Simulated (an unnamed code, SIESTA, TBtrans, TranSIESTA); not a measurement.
# Transport through two Na(100) faces with their outer planes 4.4 Å apart, part 3 of 5

A study of how the conductance of two Na(100) faces with their outer planes 4.4 Å apart changes with the level of theory. The current runs along the third cell vector; the first and last atoms are layers of the leads.

SIESTA 5.4.2, TranSIESTA 5.4.2, TBtrans 5.4.2 and the unnamed code; PBE, numerical atomic orbitals (DZP), PseudoDojo norm-conserving files converted to PSML; other levels are named step by step (the session's first sound run).

So far, transmission at the Fermi level: step 4 (T(E) at 0 V, case PBE, DZP) 0.504; step 5 (unnamed code, PBE, case plane waves) 0.505. Also open channels of the lead: step 4 1.23.

**6. Self-consistent junction, 0 V, case basis SZP**

This step: PBE, numerical atomic orbitals (SZP), PseudoDojo norm-conserving files converted to PSML; open system by non-equilibrium Green functions (TranSIESTA 5.4.2).

Changed here: basis SZP. A smaller basis is cheaper as a rule and a larger one more complete; the conductance shows what that is worth. The electrode was run again at this level first.

Input file DEV.fdf:

```
SystemLabel DEV
NumberOfAtoms 12
NumberOfSpecies 1
%block ChemicalSpeciesLabel
  1 11 Na
%endblock ChemicalSpeciesLabel
LatticeConstant 1.0 Ang
%block LatticeVectors
  4.200000 0.000000 0.000000
  0.000000 4.200000 0.000000
  0.000000 0.000000 27.500000
%endblock LatticeVectors
AtomicCoordinatesFormat Ang
%block AtomicCoordinatesAndAtomicSpecies
  0.000000 0.000000 1.050000 1
  2.100000 2.100000 3.150000 1
  0.000000 0.000000 5.250000 1
  2.100000 2.100000 7.350000 1
  0.000000 0.000000 9.450000 1
  2.100000 2.100000 11.550000 1
  0.000000 0.000000 15.950000 1
  2.100000 2.100000 18.050000 1
  0.000000 0.000000 20.150000 1
  2.100000 2.100000 22.250000 1
  0.000000 0.000000 24.350000 1
  2.100000 2.100000 26.450000 1
%endblock AtomicCoordinatesAndAtomicSpecies
XC.Functional GGA
XC.Authors PBE
PAO.BasisSize SZP
PAO.EnergyShift 0.01 Ry
PAO.SplitNorm 0.15
Mesh.Cutoff 300 Ry
ElectronicTemperature 300 K
Spin non-polarized
MaxSCFIterations 200
SCF.MustConverge true
SCF.DM.Tolerance 0.002
SCF.H.Tolerance 0.03 eV
TS.SCF.DM.Tolerance 0.0001
TS.SCF.H.Tolerance 2.205e-04 Ry
SCF.Mixer.Method Pulay
SCF.Mixer.Weight 0.05
SCF.Mixer.History 10
WriteMullikenPop 1
%block kgrid.MonkhorstPack
  6 0 0 0.0
  0 6 0 0.0
  0 0 2 0.0
%endblock kgrid.MonkhorstPack
%block TS.Elecs
  Left
  Right
%endblock TS.Elecs
%block TS.Elec.Left
  HS ELEC.TSHS
  DM-init bulk
  chemical-potential Left
  semi-inf-direction -A3
  electrode-position 1
  bulk true
  Eta 0.0001 eV
  Out-of-core true
  tbt.Out-of-core false
%endblock TS.Elec.Left
%block TS.Elec.Right
  HS ELEC.TSHS
  DM-init bulk
  chemical-potential Right
  semi-inf-direction +A3
  electrode-position end -1
  bulk true
  Eta 0.0001 eV
  Out-of-core true
  tbt.Out-of-core false
%endblock TS.Elec.Right
%block TS.ChemPots
  Left
  Right
%endblock TS.ChemPots
%block TS.ChemPot.Left
  mu V/2
  contour.eq
    begin
      C-Left
      T-Left
    end
%endblock TS.ChemPot.Left
%block TS.Contour.C-Left
  part circle
  from -80.0 eV + V/2 to -10 kT + V/2
  points 40
  method g-legendre
%endblock TS.Contour.C-Left
%block TS.Contour.T-Left
  part tail
  from prev to inf
  points 10
  method g-fermi
%endblock TS.Contour.T-Left
%block TS.ChemPot.Right
  mu -V/2
  contour.eq
    begin
      C-Right
      T-Right
    end
%endblock TS.ChemPot.Right
%block TS.Contour.C-Right
  part circle
  from -80.0 eV - V/2 to -10 kT - V/2
  points 40
  method g-legendre
%endblock TS.Contour.C-Right
%block TS.Contour.T-Right
  part tail
  from prev to inf
  points 10
  method g-fermi
%endblock TS.Contour.T-Right
TS.Elecs.Neglect.Principal true
TS.Contours.Eq.Pole 2.5 eV
%block TS.Contours.nEq
  neq
%endblock TS.Contours.nEq
%block TS.Contour.nEq.neq
  part line
  from -|V|/2 - 5 kT to |V|/2 + 5 kT
  delta 0.02 eV
  method mid-rule
%endblock TS.Contour.nEq.neq
Diag.ParallelOverK true
SaveElectrostaticPotential true
DM.UseSaveDM true
SolutionMethod transiesta
TS.Voltage 0 eV
TS.SCF.dQ.Converge false
TS.Contours.nEq.Eta 0.005 eV
```

Command:

```console
$ OMP_NUM_THREADS=1 mpirun -n 4 siesta DEV.fdf > szp.scf0.out
```

The program printed:

```text
[...]
initatomlists: Number of atoms, orbitals, and projectors:     12    96    96
siesta: k-grid: Number of k-points = 46
ts: Voltage                                         =    0.0000 Volts
Attempting to read DM, EDM from TSDE file... Failed...
Attempting to read DM from file... Failed...
InitMesh: MESH = 48 x 48 x 288 = 663552
[...]
iscf     Eharris(eV)        E_KS(eV)     FreeEng(eV)     dDmax    Ef(eV) dHmax(eV)
[...]
ts-scf:    9   -17754.359041   -17754.076599   -17754.076599  0.002403 -3.280040  0.005835
[...]
mix: Pulay -- inversion failed, > SVD [rank/size] 7 / 9
ts-q:    35.741    35.823     0.217    35.823     0.217 -0.255E-02
ts-scf:   12   -17754.063326   -17754.073301   -17754.073301  0.000077 -3.280040  0.000292
[...]
SCF Convergence by DM+H criterion
max |DM_out - DM_in|         :     0.0000768540
max |H_out - H_in|      (eV) :     0.0002924625
     Q(TS) - Q(dev)          :    -0.0025482650
SCF cycle converged after 12 iterations
Total charge                  [Q]  :    107.99745
Excess charge                [dQ]  : -2.54826E-03
siesta:         Total =  -14918.774085
siesta:         Fermi =      -3.280040
Job completed
```

The open region is not held to a fixed charge; it ends 0.0026 electron under neutrality, which is small.

**7. T(E) at 0 V, case basis SZP**

This step: PBE, numerical atomic orbitals (SZP), PseudoDojo norm-conserving files converted to PSML; open system by non-equilibrium Green functions (TBtrans 5.4.2).

Input file TBT.fdf:

```
TS.Voltage 0 eV
%block TBT.k
  12 0 0 0.0
  0 12 0 0.0
  0 0 1 0.0
%endblock TBT.k
%block TBT.Contour.line
  from -1.02 eV to 1.02 eV
  delta 0.04 eV
  method mid-rule
%endblock TBT.Contour.line
TBT.T.Bulk true
TBT.DOS.Gf true
TBT.T.Eig 0
TBT.Elecs.Eta 0.0001 eV
%include DEV.fdf
```

Command:

```console
$ OMP_NUM_THREADS=1 mpirun -n 4 tbtrans TBT.fdf > szp.tbt0.out
```

The program printed:

```text
[set-up: chosen lines alone; mixer, timer, moment and ruler lines and repeats of a warning are left out throughout]
                           *  WELCOME TO TBtrans  *
reinit: Reading from file TBT.fdf
reinit: System Label: DEV
tbt: Number of transport k-points = 74
tbt: Electronic temperature (reference)             =  300.0000 K
tbt: No applied bias
tbt:           >> Electrodes <<
tbt: >> Left
tbt:   Chemical shift                               =    0.000000 eV
tbt:   Electronic temperature                       =  300.000000 K
[...]
tbt:   Chemical shift                               =    0.000000 eV
tbt:   Electronic temperature                       =  300.000000 K
tbt:   Electrode self-energy imaginary Eta          =  0.1000E-03 eV
ts:              >> TBtrans contour <<
 Left principal cell is perfect!
 Right principal cell is perfect!
Region (4): [A]-device
  [ 5 -- 8 ]
  [ 1 -- 4 ]
  [ 5 -- 7 ]
  [ 9 -- 12 ]
  [ 6 -- 8 ]
Region (2): [TRI] device region
tbt: Estimated file size of DEV.TBT.nc: 1.430 MB
[...]
Currents (ensure entire Fermi function window):
Left -> Right, V [V] / I [A]:  0.00000     V /  0.00000     A
Left -> Right, V [V] / P [W]:  0.00000     V /  0.00000     W
```

One spin. Transmission against energy, zero at the Fermi level:

| energy (eV) | transmission |
| --- | --- |
| -1.000 | 0.218 |
| -0.920 | 0.237 |
| -0.880 | 0.247 |
| -0.800 | 0.268 |
| -0.720 | 0.289 |
| -0.640 | 0.311 |
| -0.600 | 0.323 |
| -0.520 | 0.345 |
| -0.440 | 0.369 |
| -0.360 | 0.392 |
| -0.320 | 0.404 |
| -0.240 | 0.429 |
| -0.160 | 0.454 |
| -0.120 | 0.467 |
| -0.040 | 0.493 |
| 0.000 | 0.506 |
| 0.040 | 0.519 |
| 0.120 | 0.546 |
| 0.160 | 0.559 |
| 0.240 | 0.587 |
| 0.320 | 0.614 |
| 0.360 | 0.628 |
| 0.440 | 0.656 |
| 0.520 | 0.685 |
| 0.600 | 0.715 |
| 0.640 | 0.730 |
| 0.720 | 0.761 |
| 0.800 | 0.755 |
| 0.840 | 0.767 |
| 0.880 | 0.753 |
| 0.920 | 0.705 |
| 1.000 | 0.704 |

The conductance is 0.506 G0, within 0.5 % of that of the case PBE, DZP. Per area that is a resistance of 0.00450 Ω µm², or 2.65 fΩ m² once the contact resistance of the lead's 1.229 channels (thermal mean) is taken off.

**8. Self-consistent junction, 0 V, case basis SZ**

This step: PBE, numerical atomic orbitals (SZ), PseudoDojo norm-conserving files converted to PSML; open system by non-equilibrium Green functions (TranSIESTA 5.4.2).

Changed here: basis SZ. A smaller basis is cheaper as a rule and a larger one more complete; the conductance shows what that is worth. The electrode was run again at this level first.

DEV.fdf, as its differences from that of step 6:

```diff
@@ -29,3 +29,3 @@
 XC.Authors PBE
-PAO.BasisSize SZP
+PAO.BasisSize SZ
 PAO.EnergyShift 0.01 Ry
```

Command:

```console
$ OMP_NUM_THREADS=1 mpirun -n 4 siesta DEV.fdf > sz.scf0.out
```

The program printed:

```text
[...]
initatomlists: Number of atoms, orbitals, and projectors:     12    60    96
siesta: k-grid: Number of k-points = 46
ts: Voltage                                         =    0.0000 Volts
Attempting to read DM, EDM from TSDE file... Failed...
Attempting to read DM from file... Failed...
InitMesh: MESH = 48 x 48 x 288 = 663552
[...]
iscf     Eharris(eV)        E_KS(eV)     FreeEng(eV)     dDmax    Ef(eV) dHmax(eV)
[...]
ts-scf:    6   -17797.477289   -17797.478834   -17797.478834  0.000155 -2.523780  0.052717
[...]
mix: Pulay -- inversion failed, > SVD [rank/size] 5 / 7
ts-q:    35.883    35.839     0.134    35.839     0.134 -0.106E-01
ts-scf:    9   -17797.490638   -17797.490527   -17797.490527  0.000014 -2.523780  0.000103
[...]
SCF Convergence by DM+H criterion
max |DM_out - DM_in|         :     0.0000139419
max |H_out - H_in|      (eV) :     0.0001027674
     Q(TS) - Q(dev)          :    -0.0105958903
SCF cycle converged after 9 iterations
Total charge                  [Q]  :    107.98940
Excess charge                [dQ]  : -1.05959E-02
siesta:         Total =  -14910.362143
siesta:         Fermi =      -2.523780
Job completed
```

The open region is not held to a fixed charge; it ends 0.011 electron under neutrality, which is small.

**9. T(E) at 0 V, case basis SZ**

This step: PBE, numerical atomic orbitals (SZ), PseudoDojo norm-conserving files converted to PSML; open system by non-equilibrium Green functions (TBtrans 5.4.2).

TBT.fdf is that of step 7.

Command:

```console
$ OMP_NUM_THREADS=1 mpirun -n 4 tbtrans TBT.fdf > sz.tbt0.out
```

The program printed:

```text
[set-up: chosen lines alone; mixer, timer, moment and ruler lines and repeats of a warning are left out throughout]
                           *  WELCOME TO TBtrans  *
reinit: Reading from file TBT.fdf
reinit: System Label: DEV
tbt: Number of transport k-points = 74
tbt: Electronic temperature (reference)             =  300.0000 K
tbt: No applied bias
tbt:           >> Electrodes <<
tbt: >> Left
tbt:   Chemical shift                               =    0.000000 eV
tbt:   Electronic temperature                       =  300.000000 K
[...]
tbt:   Electronic temperature                       =  300.000000 K
tbt:   Electrode self-energy imaginary Eta          =  0.1000E-03 eV
ts:              >> TBtrans contour <<
 Left principal cell is perfect!
 Right principal cell is perfect!
Region (4): [A]-device
  [ 5 -- 8 ]
  [ 1 -- 4 ]
  [ 5 -- 7 ]
  [ 9 -- 12 ]
  [ 6 -- 8 ]
Region (3): [TRI] device region
tbt: Estimated file size of DEV.TBT.nc: 933.730 kB
[...]
Currents (ensure entire Fermi function window):
Left -> Right, V [V] / I [A]:  0.00000     V /  0.00000     A
Left -> Right, V [V] / P [W]:  0.00000     V /  0.00000     W
```

One spin. The transmission by energy, zero at the Fermi level:

| energy (eV) | transmission |
| --- | --- |
| -1.000 | 0.251 |
| -0.920 | 0.261 |
| -0.880 | 0.266 |
| -0.800 | 0.276 |
| -0.720 | 0.286 |
| -0.640 | 0.295 |
| -0.600 | 0.300 |
| -0.520 | 0.309 |
| -0.440 | 0.318 |
| -0.360 | 0.327 |
| -0.320 | 0.331 |
| -0.240 | 0.340 |
| -0.160 | 0.349 |
| -0.120 | 0.353 |
| -0.040 | 0.362 |
| 0.000 | 0.366 |
| 0.040 | 0.370 |
| 0.120 | 0.379 |
| 0.160 | 0.383 |
| 0.240 | 0.392 |
| 0.320 | 0.401 |
| 0.360 | 0.406 |
| 0.440 | 0.415 |
| 0.520 | 0.426 |
| 0.600 | 0.436 |
| 0.640 | 0.440 |
| 0.720 | 0.447 |
| 0.800 | 0.454 |
| 0.880 | 0.456 |
| 0.920 | 0.448 |
| 1.000 | 0.442 |

The conductance is 0.366 G0, 27 % under that of the case PBE, DZP. By hand: Mott's formula S = −(π²k²T/3e) d ln T/dE has the factor 7.33 µV/K × eV at 300 K; T(−0.05 eV) = 0.3608 and T(+0.05 eV) = 0.3714 give a slope of 0.290 per eV and S ≈ -2.12 µV/K, against -2.13 from the full integral. Per area that is a resistance of 0.00622 Ω µm², or 4.37 fΩ m² once the contact resistance of the lead's 1.229 channels (thermal mean) is taken off.

**10. The junction at zero bias**

This step: PBE, numerical atomic orbitals (TZP), PseudoDojo norm-conserving files converted to PSML; open system by non-equilibrium Green functions (TranSIESTA 5.4.2).

Changed here: basis TZP, energy shift 0.002 Ry. A smaller basis is cheaper as a rule and a larger one more complete; the conductance shows what that is worth. The electrode was run again at this level first.

DEV.fdf, as its differences from that of step 8:

```diff
@@ -29,4 +29,4 @@
 XC.Authors PBE
-PAO.BasisSize SZ
-PAO.EnergyShift 0.01 Ry
+PAO.BasisSize TZP
+PAO.EnergyShift 0.002 Ry
 PAO.SplitNorm 0.15
```

Command:

```console
$ OMP_NUM_THREADS=1 mpirun -n 4 siesta DEV.fdf > long.scf0.out
```

The program printed:

```text
[...]
initatomlists: Number of atoms, orbitals, and projectors:     12   120    96
siesta: k-grid: Number of k-points = 46
ts: Voltage                                         =    0.0000 Volts
Attempting to read DM, EDM from TSDE file... Failed...
Attempting to read DM from file... Failed...
InitMesh: MESH = 48 x 48 x 288 = 663552
[...]
iscf     Eharris(eV)        E_KS(eV)     FreeEng(eV)     dDmax    Ef(eV) dHmax(eV)
[...]
ts-scf:   10    -9415.640185    -9415.639988    -9415.639988  0.000048 -3.867011  0.019601
ts-q:     0.085    35.447    -0.105    35.447    -0.105 -0.367E+02
ts-scf:   11    -9415.640202    -9415.640016    -9415.640016  0.000045 -3.867011  0.018619
ts-q:     0.085    35.447    -0.105    35.447    -0.105 -0.367E+02
ts-scf:   12    -9415.643719    -9415.640490    -9415.640490  0.000797 -3.867011  0.001794
ts-q:     0.085    35.447    -0.105    35.447    -0.105 -0.367E+02
ts-scf:   13    -9415.640571    -9415.640506    -9415.640506  0.000029 -3.867011  0.001596
[...]
SCF Convergence by DM+H criterion
max |DM_out - DM_in|         :     0.0000287778
max |H_out - H_in|      (eV) :     0.0015961614
     Q(TS) - Q(dev)          :   -36.6787849645
SCF cycle converged after 13 iterations
Total charge                  [Q]  :     71.32122
Excess charge                [dQ]  : -3.66788E+01
siesta:         Total =   -6597.698141
siesta:         Fermi =      -3.867011
dhscf: Vacuum level (max, mean) = -806.321849 -820.038826 eV
Job completed
```

The run finished with changed settings (basis = "TZP" and shift = 0.002); it serves as a test.

The cycle met its tolerances with 37 electrons missing, so this case is not a sound solution and its transmission is not used. The charge balance is the check that shows it.

The two runs compared:

| quantity | this run | sound run | difference |
| --- | --- | --- | --- |
| orbitals | 120 | 108 | 12 |
| excess charge of the open region (e) | -36.7 | -0.00238 | -36.7 |

The two runs differ clearly in the excess charge of the open region: -36.7 e against -0.00238 e.

**11. Transmission at zero bias**

This step: PBE, numerical atomic orbitals (TZP), PseudoDojo norm-conserving files converted to PSML; open system by non-equilibrium Green functions (TBtrans 5.4.2).

TBT.fdf is that of step 9.

Command:

```console
$ OMP_NUM_THREADS=1 mpirun -n 4 tbtrans TBT.fdf > long.tbt0.out
```

The program printed:

```text
[set-up: chosen lines alone; mixer, timer, moment and ruler lines and repeats of a warning are left out throughout]
                           *  WELCOME TO TBtrans  *
reinit: Reading from file TBT.fdf
reinit: System Label: DEV
tbt: Number of transport k-points = 74
tbt: Electronic temperature (reference)             =  300.0000 K
tbt: No applied bias
tbt:           >> Electrodes <<
tbt: >> Left
tbt:   Chemical shift                               =    0.000000 eV
tbt:   Electronic temperature                       =  300.000000 K
tbt:   Electrode self-energy imaginary Eta          =  0.1000E-03 eV
tbt: >> Right
tbt:   Chemical shift                               =    0.000000 eV
tbt:   Electronic temperature                       =  300.000000 K
tbt:   Electrode self-energy imaginary Eta          =  0.1000E-03 eV
ts:              >> TBtrans contour <<
 Left principal cell is extending out with 64 elements:
    Atom 4 connects with atom 1
    Orbital 39 connects with orbital 9
    Hamiltonian value: |H(39,4209)|@R=2 =  0.566E-03 eV
    Overlap          :  S(39,4209)|@R=2 = -0.123E-05
 Right principal cell is extending out with 64 elements:
    Atom 1 connects with atom 4
    Orbital 9 connects with orbital 39
    Hamiltonian value: |H(9,7839)|@R=-2 =  0.566E-03 eV
    Overlap          :  S(9,7839)|@R=-2 = -0.123E-05
Region (4): [A]-device
  [ 5 -- 8 ]
  [ 1 -- 4 ]
  [ 5 -- 8 ]
  [ 9 -- 12 ]
  [ 5 -- 8 ]
Region (2): [TRI] device region
tbt: Estimated file size of DEV.TBT.nc: 1.777 MB
[...]
Currents (ensure entire Fermi function window):
Left -> Right, V [V] / I [A]:  0.00000     V /  0.00000     A
Left -> Right, V [V] / P [W]:  0.00000     V /  0.00000     W
```

The run finished with changed settings (basis = "TZP" and shift = 0.002); it serves as a test.

The cycle met its tolerances with 37 electrons missing, so this case is not a sound solution and its transmission is not used. The charge balance is the check that shows it.

Side by side:

| quantity | this run | sound run | difference |
| --- | --- | --- | --- |
| transmission at the Fermi level | 0.0044086 | 0.50427 | -0.500 |
| open channels of the lead | 1.2287 | 1.2287 | -1.6e-5 |
| conductance (G₀) | 0.0044069 | 0.50422 | -0.500 |
| conductance per area (S/m²) | 1.936e12 | 2.215e14 | -2.2e14 |
| thermopower (μV/K) | -6.0601 | -4.7894 | -1.27 |

The two runs differ clearly in the conductance: 0.00441 G₀ against 0.504 G₀.

**12. Self-consistent junction, 0 V, case basis DZ**

This step: PBE, numerical atomic orbitals (DZ), PseudoDojo norm-conserving files converted to PSML; open system by non-equilibrium Green functions (TranSIESTA 5.4.2).

Changed here: basis DZ. A smaller basis is cheaper as a rule and a larger one more complete; the conductance shows what that is worth. The electrode was run again at this level first.

DEV.fdf, as its differences from that of step 10:

```diff
@@ -29,4 +29,4 @@
 XC.Authors PBE
-PAO.BasisSize TZP
-PAO.EnergyShift 0.002 Ry
+PAO.BasisSize DZ
+PAO.EnergyShift 0.01 Ry
 PAO.SplitNorm 0.15
```

Command:

```console
$ OMP_NUM_THREADS=1 mpirun -n 4 siesta DEV.fdf > dz.scf0.out
```

The program printed:

```text
[...]
initatomlists: Number of atoms, orbitals, and projectors:     12    72    96
siesta: k-grid: Number of k-points = 46
ts: Voltage                                         =    0.0000 Volts
Attempting to read DM, EDM from TSDE file... Failed...
Attempting to read DM from file... Failed...
InitMesh: MESH = 48 x 48 x 288 = 663552
[...]
iscf     Eharris(eV)        E_KS(eV)     FreeEng(eV)     dDmax    Ef(eV) dHmax(eV)
[...]
ts-scf:    8   -17777.122138   -17777.122165   -17777.122165  0.001229 -2.912058  0.013336
[...]
ts-scf:   10   -17777.123006   -17777.122083   -17777.122083  0.000405 -2.912058  0.000053
ts-q:    35.960    35.909     0.062    35.909     0.062 -0.745E-02
ts-scf:   11   -17777.122087   -17777.122085   -17777.122085  0.000001 -2.912058  0.000055
[...]
SCF Convergence by DM+H criterion
max |DM_out - DM_in|         :     0.0000005556
max |H_out - H_in|      (eV) :     0.0000546855
     Q(TS) - Q(dev)          :    -0.0074543088
SCF cycle converged after 11 iterations
Total charge                  [Q]  :    107.99255
Excess charge                [dQ]  : -7.45431E-03
siesta:         Total =  -14914.132283
siesta:         Fermi =      -2.912058
Job completed
```

The open region is not held to a fixed charge; it ends 0.0075 electron under neutrality, which is small.

(Continued in part 4 of 5.)

[Logs are printed without paths, hosts, clocks, repeated set-up lines and the standing remarks that a program may print on its own settings, such as how far it seeks lower states.]

[Hosts, paths, dates, database ids (printed as entryN), source tags and the programs' standing remarks are cut or masked in the printed files.]

[The hand estimate by Mott's formula is printed only where it lies within 25 % of the full integral.]
